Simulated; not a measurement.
## H-type MoS2 bilayer (3R stacking) in a perpendicular field

Aim: how the H-type MoS2 bilayer (3R stacking) screens a field along its normal, and what the field does to its bands. A positive field points along +c.

Method: plane-wave DFT, PBEsol-D3(BJ), built-in PAW (set soft_1); PAW set soft_1, in the first sound run; inputs show where later runs differ.

## Step 1: The structure

The cell holds 6 atoms: 4 S and 2 Mo. Cell: a = 3.180 Å, b = 3.180 Å, c = 50.025 Å, α = 90.0°, β = 90.0°, γ = 120.0°. Regions: layer 1: 2H-MoS2, 3 atoms (2 S and 1 Mo); layer 2: 2H-MoS2, 3 atoms (2 S and 1 Mo). Vacuum lies along c.

## Step 2: Relaxing the slab

The starting cell is a guess, so the in-plane lattice and the atoms are relaxed first, with the slab cut off from its images along the normal.

Input file input.yaml:

```yaml
crystal:
  lattice:
    - [3.18, 0.0, 0.0]
    - [-1.59, 2.753960784, 0.0]
    - [0.0, 0.0, 50.0251954735]
  atoms:
    - { symbol: S, position: [0.3333333333, 0.6666666667, 0.4047960195] }
    - { symbol: Mo, position: [0.0, 0.0, 0.4374055646] }
    - { symbol: S, position: [0.3333333333, 0.6666666667, 0.4700151097] }
    - { symbol: S, position: [0.6666666667, 0.3333333333, 0.5299848903] }
    - { symbol: Mo, position: [0.3333333333, 0.6666666667, 0.5625944354] }
    - { symbol: S, position: [0.6666666667, 0.3333333333, 0.5952039805] }
  periodic: [true, true, false]
kpoints:
  mp_grid: { grid: [12, 12, 1] }
hamiltonian:
  xc: pbesol
  dispersion: d3bj
  pseudopotentials: { kind: paw, paw: { folder: soft_1 }, xc_functional: pbe }
scf:
  occupations: { method: fermi_dirac, width: 0.05 }
  convergence: { dr2_threshold: 1.0e-09 }
relax:
  f_tol: 0.004
  max_steps: 90
  cell: {}
output:
  write_potential: true
  write_density: true
  volumetric_format: npy
```

Run with:

```sh
$ dft run input.yaml --threads 4 --pin off --max-ram 6144MiB --backend cpu --events-out ev --progress --plain --runs-dir out
```

Numbers of over 12 decimals in the logs are rounded to 6 here.

What it wrote:

```text
Warning: relax.cell: scf.convergence.dr2_threshold = 1e-9 eV is looser than the 1.57383960415e-10 eV advised for a relaxation that steers and ends on the stress (1e-10 eV for each atom of the cell: 6, times the square of relax.cell.stress_2d_tol = 0.05 N/m over 19.5 Å (the atoms' height at the walk's start and 5 Å past either face), 2.561e-2 GPa, over a crystal's default 0.05). What an SCF threshold leaves in a stress goes as its square root, and in the free energy as the threshold itself, and one threshold admits the most on a small cell: [figures from the program's tests cut] Set scf.convergence.dr2_threshold to 1.57383960415e-10 eV or tighter. [rest of the remark cut]
Engine: dft, x86_64-unknown-linux-gnu
Pseudopotentials: kind: paw
Pseudopotential: S, paw, valence charge 6, recommended cutoff 420 eV (normal), soft_1/S.paw
Pseudopotential: Mo, paw, valence charge 14, recommended cutoff 420 eV (normal), soft_1/Mo.paw
Functional definition: PBEsol
  exchange = pbesol_x
  correlation = pbesol_c
Crystal: 6 atoms, lattice volume = 438.100 Å³
Basis set: ecut = 420 eV, 8603 PW (Γ), exchange–correlation on 48×48×720 points (8 copies of the dense FFT grid, shifted against one another)
Bands: 32, of which v1, the nominal top of the filled ones, is band 26 counted from 1 (25 counted from 0)
Symmetry: 6 space group operations
Space group: P3m1 (ITA 156), of the structure as read, at distance tolerance 7.6e-5 Å
k-points: 19 of 144 (time reversal used)
Non-local potential: S, projectors of the file, l = 0: 2, l = 1: 2, l = 2: 1
Non-local potential: Mo, projectors of the file, l = 0: 3, l = 1: 2, l = 2: 2, l = 3: 1
PAW form: soft (Blöchl's): semilocal exchange-correlation on the pseudo side does not see the compensation charge
PAW frozen core: S, regenerated for the run's functional, and the local potential with it (the file was generated under x = pbe(κ = 0.804, μ = 0.219515), c = pbe(β = 0.066725))
PAW frozen core: Mo, regenerated for the run's functional, and the local potential with it (the file was generated under x = pbe(κ = 0.804, μ = 0.219515), c = pbe(β = 0.066725))
PAW one-centre angular grid: S, 110 points (default); XC on 64 Gauss nodes
PAW one-centre angular grid: Mo, 590 points (default); XC on 64 Gauss nodes
Initial density: superposition of atomic densities (neutral atoms: chi_scale 0, normalization atom)
Initial wavefunctions: pseudopotential atomic-orbital guess
Functional: x = pbesol(κ = 0.804, μ = 0.123457), c = pbesol(β = 0.046)
SCF iter   1: F=—  HF=-13344.967799 eV  |F-HF|=—  |Δ(HF+E_count)|=         —  Δρ=4.44e-2  dr2=1.39e1  ethr=3.10e-3  ⟨swp⟩=17.5  Hψ=5036  notcnv=0
preconditioner: auto → Resta (q_TF=auto, 1.913 Å⁻¹)  ε∞=2.6  [insulator: Δε(μ)=1.249 eV  Ē_g=8.361 eV  σ=0.050 eV  W_gap=1.00  n_scr=30 (ndim 8)  ℏωp=10.6 eV  f_vac=0.730  D(μ)=0.00/eV (n_scr^D=0)  ε∞_Penn≈2.6  vacuum switching on, ρ_ref=5.1e-3 e/Å³]
SCF iter   2: F=—  HF=-13343.923353 eV  |F-HF|=—  |Δ(HF+E_count)|=    1.04e0  Δρ=3.52e-2  dr2=1.68e1  ethr=3.10e-3  ⟨swp⟩=4.8  Hψ=2046  notcnv=0  defer=14
SCF iter   3: F=—  HF=-13342.018140 eV  |F-HF|=—  |Δ(HF+E_count)|=    1.91e0  Δρ=1.23e-2  dr2=6.57e-1  ethr=3.10e-3  ⟨swp⟩=5.0  Hψ=1861  notcnv=0  defer=6
SCF iter   4: F=—  HF=-13341.855584 eV  |F-HF|=—  |Δ(HF+E_count)|=   1.63e-1  Δρ=2.83e-3  dr2=4.78e-2  ethr=1.26e-3  ⟨swp⟩=3.6  Hψ=1446  notcnv=0  defer=7
SCF iter   5: F=—  HF=-13341.854113 eV  |F-HF|=—  |Δ(HF+E_count)|=   1.47e-3  Δρ=8.27e-4  dr2=1.20e-2  ethr=9.19e-5  ⟨swp⟩=4.4  Hψ=1635  notcnv=0  defer=6
SCF iter   6: F=—  HF=-13341.853651 eV  |F-HF|=—  |Δ(HF+E_count)|=   4.62e-4  Δρ=5.27e-4  dr2=4.97e-3  ethr=2.31e-5  ⟨swp⟩=3.6  Hψ=1066  notcnv=0  defer=6
SCF iter   7: F=—  HF=-13341.853326 eV  |F-HF|=—  |Δ(HF+E_count)|=   3.25e-4  Δρ=2.00e-4  dr2=7.03e-4  ethr=9.56e-6  ⟨swp⟩=2.2  Hψ=762  notcnv=0  defer=5
SCF iter   8: F=—  HF=-13341.853364 eV  |F-HF|=—  |Δ(HF+E_count)|=   3.75e-5  Δρ=1.27e-4  dr2=2.38e-4  ethr=1.35e-6  ⟨swp⟩=3.3  Hψ=1122  notcnv=0  defer=5
SCF iter   9: F=—  HF=-13341.853346 eV  |F-HF|=—  |Δ(HF+E_count)|=   1.77e-5  Δρ=6.45e-5  dr2=3.67e-5  ethr=4.57e-7  ⟨swp⟩=2.5  Hψ=937  notcnv=0  defer=5
SCF iter  10: F=—  HF=-13341.853354 eV  |F-HF|=—  |Δ(HF+E_count)|=   7.94e-6  Δρ=4.36e-5  dr2=6.66e-5  ethr=7.05e-8  ⟨swp⟩=3.3  Hψ=1238  notcnv=0  defer=5
SCF iter  11: F=—  HF=-13341.853349 eV  |F-HF|=—  |Δ(HF+E_count)|=   4.72e-6  Δρ=2.12e-5  dr2=7.12e-6  ethr=7.05e-8  ⟨swp⟩=2.4  Hψ=795  notcnv=0  defer=5
SCF iter  12: F=—  HF=-13341.853348 eV  |F-HF|=—  |Δ(HF+E_count)|=   1.59e-6  Δρ=4.48e-6  dr2=2.76e-7  ethr=1.37e-8  ⟨swp⟩=3.0  Hψ=1055  notcnv=0  defer=5
SCF iter  13: F=—  HF=-13341.853219 eV  |F-HF|=—  |Δ(HF+E_count)|=   1.29e-4  Δρ=1.39e-6  dr2=1.25e-8  ethr=5.30e-10  ⟨swp⟩=3.3  Hψ=1292  notcnv=0  defer=5
SCF iter  14: F=—  HF=-13341.853219 eV  |F-HF|=—  |Δ(HF+E_count)|=   4.00e-9  Δρ=1.12e-6  dr2=3.41e-8  ethr=2.41e-11  ⟨swp⟩=3.6  Hψ=1435  notcnv=0  defer=5
SCF iter  15: F=—  HF=-13341.853219 eV  |F-HF|=—  |Δ(HF+E_count)|=   1.95e-9  Δρ=4.62e-7  dr2=7.13e-9  ethr=2.41e-11  ⟨swp⟩=2.9  Hψ=998  notcnv=0  defer=5
SCF iter  16: F=-13341.853219 eV  HF=-13341.853219 eV  |F-HF|=5.68e-10  |Δ(HF+E_count)|=  4.91e-10  Δρ=1.53e-7  dr2=6.33e-10  ethr=1.92e-12  ⟨swp⟩=11.2  Hψ=5301  notcnv=0
SCF 1 converged in 16 iterations: F = -13341.853219 eV  dr2 = 6.33e-10
  greatest PAW one-centre occupation: 0.999 electrons in one spin orbital (limit 2), on the Mo atom at site 4 (counted from 0), in its partial waves of l = 0
relax step   1: F+E_penalty+E_count = -13341.85321881 eV  Δ(F+E_penalty+E_count) = +0.000e0 eV  max|allowed force component| = 1.559e0 eV/Å  Δτ_max = 0.0000 Å  P = -12.860 N/m  Ω = 438.100 Å³  fix = [c, alpha, beta]  reactions: c +0.000 N/m  (16 SCF iters, accepted)
Crystal: 6 atoms, lattice volume = 422.289 Å³
Basis set: ecut = 420 eV, 8171 PW (Γ), exchange–correlation on 48×48×720 points (8 copies of the dense FFT grid, shifted against one another)
Initial density: handed on by an earlier stage of this run
Initial wavefunctions: those handed on with the density
iter 1 solved again at ethr=5.39e-4 eV; its pass at ethr=3.10e-3 eV (dr2=2.80e-1 eV) is discarded
SCF iter   1: F=—  HF=-13342.248864 eV  |F-HF|=—  |Δ(HF+E_count)|=         —  Δρ=7.63e-3  dr2=2.92e-1  ethr=5.39e-4  ⟨swp⟩=2.5  Hψ=5581  notcnv=0
preconditioner: auto → Resta (q_TF=auto, 1.924 Å⁻¹)  ε∞=2.8  [insulator: Δε(μ)=1.126 eV  Ē_g=7.997 eV  σ=0.050 eV  W_gap=1.00  n_scr=30 (ndim 8)  ℏωp=10.8 eV  f_vac=0.743  D(μ)=0.00/eV (n_scr^D=0)  ε∞_Penn≈2.8  vacuum switching on, ρ_ref=4.6e-3 e/Å³]
[...]
SCF iter   8: F=—  HF=-13342.255512 eV  |F-HF|=—  |Δ(HF+E_count)|=   1.07e-5  Δρ=2.79e-5  dr2=4.84e-6  ethr=2.04e-7  ⟨swp⟩=2.9  Hψ=1041  notcnv=0  defer=10
SCF iter   9: F=—  HF=-13342.255393 eV  |F-HF|=—  |Δ(HF+E_count)|=   1.19e-4  Δρ=8.02e-6  dr2=7.97e-7  ethr=9.31e-9  ⟨swp⟩=3.5  Hψ=1404  notcnv=0  defer=10
SCF iter  10: F=—  HF=-13342.255393 eV  |F-HF|=—  |Δ(HF+E_count)|=   3.04e-8  Δρ=5.34e-6  dr2=2.80e-7  ethr=1.53e-9  ⟨swp⟩=3.1  Hψ=1089  notcnv=0  defer=10
SCF iter  11: F=—  HF=-13342.255393 eV  |F-HF|=—  |Δ(HF+E_count)|=   2.21e-9  Δρ=1.83e-6  dr2=1.66e-8  ethr=5.39e-10  ⟨swp⟩=3.1  Hψ=1169  notcnv=0  defer=10
SCF iter  12: F=—  HF=-13342.255393 eV  |F-HF|=—  |Δ(HF+E_count)|=   4.94e-9  Δρ=5.66e-7  dr2=4.04e-9  ethr=3.19e-11  ⟨swp⟩=3.5  Hψ=1415  notcnv=0  defer=10
SCF iter  13: F=-13342.255393 eV  HF=-13342.255393 eV  |F-HF|=4.37e-10  |Δ(HF+E_count)|=   1.30e-9  Δρ=1.99e-7  dr2=7.81e-10  ethr=1.92e-12  ⟨swp⟩=13.6  Hψ=5591  notcnv=0
SCF 3 converged in 13 iterations: F = -13342.255393 eV  dr2 = 7.81e-10
relax step   3: F+E_penalty+E_count = -13342.25539279 eV  Δ(F+E_penalty+E_count) = -6.727e-2 eV  max|allowed force component| = 2.426e-1 eV/Å  Δτ_max = 0.1920 Å  P = +0.967 N/m  Ω = 416.748 Å³  energy of the carried Pulay correction = +9.183e-4 eV  fix = [c, alpha, beta]  reactions: c +0.000 N/m  (13 SCF iters, accepted)
[...]
relax step   4: F+E_penalty+E_count = -13342.26338729 eV  Δ(F+E_penalty+E_count) = -7.995e-3 eV  max|allowed force component| = 8.636e-3 eV/Å  Δτ_max = 0.0148 Å  P = +0.332 N/m  Ω = 419.993 Å³  energy of the carried Pulay correction = +7.758e-4 eV  fix = [c, alpha, beta]  reactions: c +0.000 N/m  (12 SCF iters, accepted)
[...]
relax step   5: F+E_penalty+E_count = -13342.26354889 eV  Δ(F+E_penalty+E_count) = -1.616e-4 eV  max|allowed force component| = 5.257e-3 eV/Å  Δτ_max = 0.0097 Å  P = -0.027 N/m  Ω = 420.674 Å³  energy of the carried Pulay correction = +7.460e-4 eV  fix = [c, alpha, beta]  reactions: c -0.000 N/m  (11 SCF iters, accepted)
[...]
relax step   6: F+E_penalty+E_count = -13342.26356612 eV  Δ(F+E_penalty+E_count) = -1.723e-5 eV  max|allowed force component| = 4.813e-4 eV/Å  Δτ_max = 0.0032 Å  P = -0.001 N/m  Ω = 420.671 Å³  energy of the carried Pulay correction = +7.462e-4 eV  fix = [c, alpha, beta]  reactions: c -0.000 N/m  (9 SCF iters, accepted)
Initial wavefunctions: pseudopotential atomic-orbital guess (no wavefunctions were taken with the density)
iter 1 solved again at ethr=3.80e-7 eV; its pass at ethr=3.10e-3 eV (dr2=1.97e-4 eV) is discarded
SCF iter   1: F=—  HF=-13342.262908 eV  |F-HF|=—  |Δ(HF+E_count)|=         —  Δρ=2.41e-5  dr2=3.59e-7  ethr=3.80e-7  ⟨swp⟩=6.7  Hψ=8449  notcnv=0
preconditioner: auto → Resta (q_TF=auto, 1.926 Å⁻¹)  ε∞=2.9  [insulator: Δε(μ)=0.994 eV  Ē_g=7.956 eV  σ=0.050 eV  W_gap=1.00  n_scr=30 (ndim 8)  ℏωp=10.9 eV  f_vac=0.746  D(μ)=0.00/eV (n_scr^D=0)  ε∞_Penn≈2.9  vacuum switching on, ρ_ref=4.6e-3 e/Å³]
SCF iter   2: F=—  HF=-13342.262790 eV  |F-HF|=—  |Δ(HF+E_count)|=   1.18e-4  Δρ=1.21e-5  dr2=8.41e-8  ethr=6.90e-10  ⟨swp⟩=5.0  Hψ=2056  notcnv=0
SCF iter   3: F=—  HF=-13342.262790 eV  |F-HF|=—  |Δ(HF+E_count)|=   1.50e-7  Δρ=2.96e-6  dr2=1.68e-8  ethr=1.62e-10  ⟨swp⟩=3.6  Hψ=1378  notcnv=0
SCF iter   4: F=—  HF=-13342.262790 eV  |F-HF|=—  |Δ(HF+E_count)|=   1.19e-8  Δρ=1.17e-6  dr2=3.02e-8  ethr=3.22e-11  ⟨swp⟩=3.2  Hψ=1146  notcnv=0
SCF iter   5: F=-13342.262790 eV  HF=-13342.262790 eV  |F-HF|=3.73e-10  |Δ(HF+E_count)|=   2.76e-9  Δρ=3.54e-7  dr2=6.41e-10  ethr=1.92e-12  ⟨swp⟩=15.7  Hψ=6346  notcnv=0
SCF 7 converged in 5 iterations: F = -13342.262790 eV  dr2 = 6.41e-10
relax step   7: F+E_penalty+E_count = -13342.26279000 eV  Δ(F+E_penalty+E_count) = +7.761e-4 eV  max|allowed force component| = 4.671e-4 eV/Å  Δτ_max = 0.0000 Å  P = -0.001 N/m  Ω = 420.671 Å³  fix = [c, alpha, beta]  reactions: c -0.000 N/m  stress off target by 9.57e-4 N/m on what of the cell is left free  SCF on the basis re-selected at this cell (its energy is not comparable with the rows above)  (5 SCF iters)
basis re-selected at this cell: Δ(F+E_penalty+E_count) = +7.761e-4 eV, ΔP = -0.000 N/m vs the last step (what re-selecting the basis moved, of the pressure what is left beyond the Pulay correction that the steps carried, after the strain that the cell walked since its last selection, with what the two solves' SCF thresholds leave and, on support functions, any second-order correction that the steps lacked; it is no m [...]
WARN: The output density's exchange-correlation potential varies sharply where the density is thin. Do not read a vacuum level from v_tot or v_xc, or from such a field of the output density. On a cell that repeats whose density bears no net charge and no dipole along the vacuum's axis use v_es (v_loc + v_h of the components); under efield.dipole_correction with no amplitude use v_es + v_field, which holds any externa [...]
SCF converged after 5 iterations
Free energy (F): -13342.262790 eV
Harris-Foulkes:  -13342.262790 eV  (|F-HF|=3.73e-10)
Internal energy: -13342.262788 eV  (E = F + TS)
E sigma→0 (E₀):  -13342.262789 eV
Entropy (-TS):   -0.000002 eV (-0.000 meV/atom)
Fermi energy:    -4.774597 eV
--- Per-component energies (eV) ---
  E_band       = -1154.530287
  E_kinetic    = 1273.146801
  E_local      = -262125.623021  (includes V_loc(G=0)·N_el)
  E_nonlocal   = 438.530662
  E_hartree    = 130196.028913
  E_xc         = -705.402801
  E_vxc        = -772.659269  (∫ρ·V_xc dr)
  E_paw        = -8677.485484  (= ΣΔE_a)
  E_vpaw       = -359.984406  (= ΣTr[D̂ρ^β])
  E_aug_tail   = 0.000081  (compensation charges beyond the density's cutoff)
  E_ewald      = 126259.816434
  E_disp       = -1.940771  (pairwise vdW)
  E_core_change = 0.666397  (= ΣΔE_core)
  E_smearing   = -0.000002  (= −TS)
  E_closure    = 0.000000  (closes the sum)
  Σ components = -13342.262790   (vs F -13342.262790, Δ=0.00e0)
--- Forces (eV/Å), atoms counted from 1 ---
  atom   1  S      0.00000000    -0.00000000    -0.00017429
  atom   2  Mo    -0.00000000     0.00000000     0.00046667
  atom   3  S      0.00000000    -0.00000000     0.00011812
  atom   4  S      0.00000000    -0.00000000    -0.00032489
  atom   5  Mo     0.00000000     0.00000000     0.00003480
  atom   6  S      0.00000000    -0.00000000    -0.00012302
  max |Σ_I F_I| component: 2.61e-6 eV/Å
--- 2D stress c σ (N/m, compression-positive) ---
       -0.000957      -0.000000      -0.000000
        0.000000      -0.000957      -0.000000
       -0.000000      -0.000000      -0.000000
  P = ½ c Tr σ = -0.0010 N/m
--- Band table (eV; the first three rows and the last of 19) ---
  k-point 0: bands = [... 22 lower, -7.3250, -7.1939, -6.3160, -5.2212, -3.1083, -3.1083, -2.9711, -2.9711, ... 2 higher]
  k-point 1: bands = [... 22 lower, -7.2709, -6.8392, -6.3204, -5.4184, -3.2081, -3.1259, -3.0510, -3.0441, ... 2 higher]
  k-point 2: bands = [... 22 lower, -7.2858, -6.7878, -6.4472, -6.0020, -3.6694, -3.4006, -3.3117, -3.2271, ... 2 higher]
  k-point 18: bands = [... 22 lower, -8.2939, -8.0271, -6.0085, -5.8764, -4.1064, -4.0039, -3.0629, -3.0041, ... 2 higher]
  the weakly bound empty levels are not read free of the cell's end (no_gap_told)
--- Relaxed structure (6 steps of the walk, 6 accepted, 1 SCFs on fresh bases) ---
  F+E_penalty+E_count = -13342.26279000 eV   max|allowed force component| = 4.671e-4 eV/Å   (the final SCF, on the basis selected at the relaxed cell)
  cell:  # Å, volume = 420.6709 Å³
    - [3.116101, 0, 0]
    - [-1.558050, 2.698622, 0]
    - [0, 0, 50.0251954735]
  atoms:
    - { symbol: S, position: [0.333333, 0.666667, 0.410678] }
    - { symbol: Mo, position: [-1.850371707681668e-17, -2.467162276908891e-17, 0.441948] }
    - { symbol: S, position: [0.333333, 0.666667, 0.473125] }
    - { symbol: S, position: [0.666667, 0.333333, 0.526856] }
    - { symbol: Mo, position: [0.333333, 0.666667, 0.558077] }
    - { symbol: S, position: [0.666667, 0.333333, 0.589315] }
```

Run time: 46 s. Hardware: 4 threads of Intel Xeon Platinum 8375C at 2.90GHz (Ice Lake), shared host; peak memory 0.85 GiB.

Step by step:

```csv
step,energy less that of the first step (eV),largest force component (eV/Å),volume (Å³)
1,0.0000,1.5592,438.10
2,-0.3349,0.7896,422.29
3,-0.4022,0.2426,416.75
4,-0.4102,0.0086,419.99
5,-0.4103,0.0053,420.67
6,-0.4103,0.0005,420.67
7*,-0.4096,0.0005,420.67
```

Relaxation steps marked * repeat the geometry before them on a plane-wave basis chosen anew for their cell, so energy and pressure can jump there.

The run keeps the 6 symmetry operations that it works with, so distortions that break them were not tested.

```
cell as run  before  after  change
      a (Å)   3.180  3.116  -2.0 %
      b (Å)   3.180  3.116  -2.0 %
```

The atoms that moved most (Å, along periodic axes as changes of fractional coordinates times the final cell, across vacuum about the mean position):

```
atom     dx     dy      dz  length
  S6  0.000  0.000  -0.295   0.295
  S1  0.000  0.000   0.294   0.294
 Mo2  0.000  0.000   0.227   0.227
 Mo5  0.000  0.000  -0.226   0.226
  S4  0.000  0.000  -0.157   0.157
  S3  0.000  0.000   0.156   0.156
```

The relaxed structure:

```xyz
6
Lattice="3.1161 0.0000 0.0000 -1.5581 2.6986 0.0000 0.0000 0.0000 50.0252" Properties=species:S:1:pos:R:3
S     0.0000    1.7991   20.5443
Mo    0.0000    0.0000   22.1085
S     0.0000    1.7991   23.6682
S     1.5581    0.8995   26.3561
Mo    0.0000    1.7991   27.9179
S     1.5581    0.8995   29.4806
```

The lattice constant a goes from 3.180 to 3.116 Å.

(Continued in part 2 of 4.)

[Logs are printed without paths, hosts, clocks, repeated set-up lines and the standing remarks that a program may print on its own settings, such as how far it seeks lower states.]

[Hosts, paths, dates, database ids (printed as entryN), source tags and the programs' standing remarks are cut or masked in the printed files.]

[Maps of the electrostatic potential energy from the program leave out the sawtooth potential of an applied field or a dipole correction, so their vacuum need not be flat; planar profiles and work functions include it.]
